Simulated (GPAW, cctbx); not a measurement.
# Bonding in CdHCl as X-rays see it

Question: by how much does bonding change the X-ray structure factors of CdHCl, how firmly does DFT give the change, and what does a routine refinement make of it?

The start was made by putting kin elements into a known structure type; the compound need not exist, or be stable, in this form. All numbers below are calculated.

## Step 1: Relax the structure

The density hangs on the geometry, so cell and atoms are relaxed first, with the symmetry held. The cutoff is set higher than for the density because stress converges slowly with plane waves.

Settings: GPAW 26.7.0, PBE, 670 eV, 4×4×2 k-points (along the axes of the calculation cell), Fermi–Dirac width 0.05 eV, BFGS to 0.03 eV/Å.

```text
cell
1.0
     4.141000000    0.000000000    0.000000000
     0.000000000    4.141000000    0.000000000
     0.000000000    0.000000000    6.624000000
Cd Cl H
2 2 2
Direct
0.500000000 0.000000000 0.787900000
0.000000000 0.500000000 0.212100000
0.500000000 0.000000000 0.344000000
0.000000000 0.500000000 0.656000000
0.500000000 0.500000000 0.000000000
0.000000000 0.000000000 0.000000000
```

```console
$ OMP_NUM_THREADS=1 mpirun -n 4 gpaw python run.py > gpaw.log
```

```text
BFGS:    0      -12.092106        0.814514
BFGS:    1      -12.141219        0.800959
BFGS:    2      -12.603461        0.554895
BFGS:    3      -12.700611        0.641362
...
BFGS:   24      -13.354814        0.055479
BFGS:   25      -13.355097        0.041882
BFGS:   26      -13.355296        0.027677
cell  3.5165 3.5165 8.6721  90.00 90.00 90.00
volume 107.236 A^3, largest force 0.021 eV/A, largest stress 0.16 GPa
```

The cell moved far, while the k-mesh and basis were chosen for the start, so the final shape may be somewhat biased.

After 26 steps the volume has changed by -5.6 % and the energy by -1.263 eV; the largest stress left is 0.16 GPa. It took 3.1 min on 4 cores of Intel(R) Xeon(R) Platinum 8488C (Sapphire Rapids) (shared host), peak memory 1.3 GiB.

Relaxed structure: P4/nmm (no. 129, origin choice 1), a = 3.5165 Å, b = 3.5165 Å, c = 8.6721 Å, α = 90.00°, β = 90.00°, γ = 90.00°.

```
atom  mult.    x    y       z
 Cd1      2  1/2    0  0.8532
 Cl1      2  1/2    0  0.3068
  H1      2  1/2  1/2       0
```

## Step 2: The all-electron density

X-rays see the whole electron density, so the PAW density is rebuilt with its core regions. Subtracting spherical free atoms from the same code cancels the cores and leaves the deformation density Δρ, the part due to bonding.

Settings: PBE, 550 eV, 5×5×2 k-points (along the axes of the calculation cell), Fermi–Dirac width 0.05 eV; primitive cell of 6 atoms.

```console
$ OMP_NUM_THREADS=1 mpirun -n 4 gpaw python run.py > gpaw.log
```

```text
|iter:   1|       0s |  -14.799063 | -0.51 |       |
|iter:   2|       0s |  -14.518606 | -1.95 | -1.10 |
|iter:   3|       0s |  -13.363387 | -1.04 | -1.13 |
...
|iter:   7|       2s |  -13.302884c| -5.23 | -2.92 |
|iter:   8|       3s |  -13.302892c| -6.56 | -3.60 |
|iter:   9|       3s |  -13.302892c| -7.63c| -4.13c|
```

```text
grid (40, 40, 96)  electrons 132.000  moved by bonding 1.109 e
deformation density beyond 0.5 A of the nuclei: max 0.111, min -0.082 e/A^3
atom        x       y       z   Voronoi charge  moment
Cd1    0.5000  0.0000  0.8533      0.414       0.00
Cd2    0.0000  0.5000  0.1467      0.414       0.00
Cl3    0.5000  0.0000  0.3068     -0.249       0.00
Cl4    0.0000  0.5000  0.6932     -0.249       0.00
H 5    0.5000  0.5000  0.0000     -0.165       0.00
H 6    0.0000  0.0000  0.0000     -0.165       0.00
mean inner potential of superposed free atoms 12.917 V
total magnetic moment 0.000 muB
```

Deformation density in a plane through the shortest contact of the Cd atom at the origin, in 0.01 e/Å³ (clipped at ±99); x from -1.6 to 3.8 Å, y from 2.4 down to -2.4 Å:

```text
  0   6   .   .   7   2   0   0   2   3   3   4   5   3   1   0
  0   9   .   .  10   2   0  -1   0   1   2   3   3   1   0   0
 -1   5  11  12   6   1  -1  -2  -1  -1   0   0   0  -1   0   1
 -1   1   2   1  -1  -3  -4  -3  -2  -1   0   0  -1  -1  -1   2
 -1  -2  -4  -7  -7  -7  -8  -4  -2   1   3   3   1   0   0   1
 -1  -3  -7  -1   .   .  -2  -6   0   6   .   .   6   1   0   0
 -1  -4  -7   7   .   .   7  -7   1  10   .   .  10   2   0  -1
 -1  -4  -7   1   .   .  -2  -7   0   6   .   .   6   1  -1  -1
 -1  -3  -5  -8  -6  -6  -7  -4  -1   1   3   3   0  -3  -3  -3
 -1  -2  -3  -4  -5  -4  -3  -2  -1  -2  -3  -6  -7  -8  -7  -4
  0  -1  -1  -2  -2  -1  -1   0  -1  -3  -7  -2  10   3  -4  -6
  0   0  -1  -1   0   0   0   0  -1  -4  -7   7   .   .   6  -7
  0   0   0   0   0   0   0   0  -1  -4  -7   3   .   .  -1  -7
```

Atoms in or within 0.15 Å of the plane: Cd (2.9, -2.1), Cd (0.0, 0.0), H (2.2, 0.0), H (-0.7, 2.1) Å. Dots mark points within about 0.45 Å of a nucleus; large values next to them are atomic features.

Cl gains most (-0.25 e) and Cd loses most (+0.41 e), as electronegativity suggests. Such charges fall far short of formal ones, since overlapping free atoms already put density on their neighbours. Along the shortest contact from the Cd atom at the map's origin, Cd–H at 2.17 Å, Δρ is -0.03 e/Å³ at the midpoint; the highest value on the line, +0.11, lies at the edge of the range, 0.5 Å from H, and is an atomic rather than a bond feature: density leaves the middle of this contact. At the midpoints of other shortest contacts it is 0.00 (H–H, 2.49 Å), +0.01 (Cd–Cl, 2.85 Å) and 0.00 (Cl–H, 3.19 Å) e/Å³. Point values carry grid noise of about 0.01 e/Å³. The run needed 9 iterations, 11 s.

## Step 3: From the density to structure factors

The Fourier components of Δρ, added to those of the free atoms, give the static X-ray structure factors; the Mott–Bethe relation turns them into the Fourier components V of the potential that fast electrons feel.

```text
static structure factors of the conventional cell: F in electrons, V (Mott-Bethe) in volts
   h  k  l      d  |F| table  |F| free   |F| DFT   change   |V| free  |V| DFT  change %
   0  0  1  8.6721    47.014    46.988    46.915   -0.074     3.623    3.860      6.6
   0  0  2  4.3361    44.388    44.584    44.309   -0.275     4.033    4.254      5.5
   1  0  1  3.2588    41.227    41.213    40.700   -0.512     1.557    1.790     14.9
   0  0  3  2.8907    51.620    51.811    51.223   -0.588     2.020    2.230     10.4
   1  0  2  2.7312    93.316    93.273    93.245   -0.028     6.834    6.843      0.1
   1  1  0  2.4865   100.521   100.724   100.392   -0.332     7.208    7.296      1.2
   1  1  1  2.3902    37.103    37.290    36.932   -0.359     1.667    1.754      5.3
   1  0  3  2.2331    38.339    38.317    38.453    0.136     2.806    2.777     -1.0
   0  0  4  2.1680    59.301    59.453    59.041   -0.412     3.162    3.244      2.6
   1  1  2  2.1570    37.733    37.477    37.824    0.346     3.207    3.138     -2.1
   1  1  3  1.8851    48.145    47.762    48.198    0.436     2.081    2.015     -3.2
   1  0  4  1.8455    56.313    56.296    56.320    0.023     3.969    3.965     -0.1
   2  0  0  1.7583    88.651    88.361    88.627    0.266     5.766    5.731     -0.6
   0  0  5  1.7344    25.344    25.597    25.333   -0.264     1.981    2.015      1.7
```

The largest X-ray change is -0.59 e on 003, 1.1 % of |F|. For electrons V goes as (Z − F)/g², so a change of F counts against Z − F, which is small at low angle and wherever the atoms' terms cancel: |V| of 101 moves by +14.9 % (1.56 to 1.79 V) against -1.2 % in |F|. The last three rows still change by up to 0.27 e; the table stops while the angles are still low. The tabulated Hartree–Fock atoms differ from the free DFT atoms by up to 0.38 e, so the choice of reference atom matters too.

## Step 4: How cheap can the run be?

Cutoff and k-mesh: one is changed at a time, to find what the result needs.

| run | ΔF 003 (e) | ΔF 101 (e) | ΔF 113 (e) | q(Cl) (e) | moved (e) | time |
| --- | --- | --- | --- | --- | --- | --- |
| 550 eV 5×5×2 | -0.588 | -0.512 | +0.436 | -0.249 | 1.109 | 11 s |
| 250 eV 5×5×2 | -0.587 | -0.519 | +0.419 | -0.249 | 1.135 | 7.3 s |
| 350 eV 5×5×2 | -0.589 | -0.515 | +0.428 | -0.250 | 1.111 | 7.6 s |
| 750 eV 5×5×2 | -0.588 | -0.513 | +0.435 | -0.249 | 1.114 | 18 s |
| 550 eV 2×2×1 | -0.541 | -0.545 | +0.308 | -0.270 | 1.036 | 8.6 s |
| 550 eV 4×4×2 | -0.582 | -0.507 | +0.421 | -0.248 | 1.089 | 12 s |

Within 0.01 e of the base on all three: 350 eV 5×5×2 and 750 eV 5×5×2. The largest error, 0.128 e, comes with 550 eV 2×2×1. Times are from shared hosts.

## Step 5: What a spherical-atom refinement makes of it

Routine crystallography fits spherical atoms. To see the bias, intensities are simulated from tabulated atoms plus the DFT change ΔF, so that bonding alone can misfit (6898 reflections of the full sphere, merged to the counts below, to 0.4 Å, 1.5 % proportional noise plus counting noise, assumed isotropic U as listed, Δρ smeared by the mean U) and refined with cctbx over different ranges.

| range | data | R1 | GooF | U Cd1 (true 0.008) | U Cl1 (true 0.0115) | U H1 (true 0.0291) | largest shift (Å) | Δρ max, min (e/Å³) |
| --- | --- | --- | --- | --- | --- | --- | --- | --- |
| all data | 575 | 0.0044 | 1.01 | 0.0080 | 0.0115 | 0.0137 | 0.0002 | 0.30, -0.25 |
| low resolution, d > 0.84 | 80 | 0.0044 | 1.42 | 0.0080 | 0.0116 | 0.0072 | 0.0003 | 0.12, -0.12 |
| high order, d < 0.75 | 465 | 0.0045 | 0.92 | 0.0080 | 0.0115 | 0.0239 | 0.0000 | 0.30, -0.24 |
| occupancies free, d > 0.7 | 127 | 0.0037 | 1.18 | 0.0081 | 0.0115 | 0.0238 | 0.0005 | 0.16, -0.19 |

With all data GooF is 1.01, diluted by the many high-angle data; the misfit shows at low resolution; the top residual peak, near noise level, lies 1.60 Å from Cd and 1.79 Å from H. U of H1 is off by -75 % at low resolution and by -18 % from high-order data, where mostly the cores scatter (GooF 0.92). With Cd1 held at 1 and the scale free, the other occupancies refine to Cl1 0.998(0.003) and H1 1.217(0.085), within three s.u. of full.

## Step 6: Answer

Bonding moves 1.11 e in the primitive cell of CdHCl and changes the structure factors of the conventional cell in the table above by at most 0.59 e (003, 1.1 %), and among reflections above 2 % of the strongest by up to 1.2 % (101). The shortest bond, Cd–H, has Δρ = -0.03 e/Å³ at its midpoint, a depletion. Within 0.01 e of the base on all three: 350 eV 5×5×2 and 750 eV 5×5×2. The largest error, 0.128 e, comes with 550 eV 2×2×1. With all data GooF is 1.01, diluted by the many high-angle data. Limits: static density, frozen cores, no spin–orbit coupling.

[Outputs are excerpts: Python notices, other lines and further rows are left out; steps that failed or that the build refused (PBEsol, TPSS) are not shown.]

[Logs are printed without paths, hosts, clocks, repeated set-up lines and the standing remarks that a program may print on its own settings, such as how far it seeks lower states.]
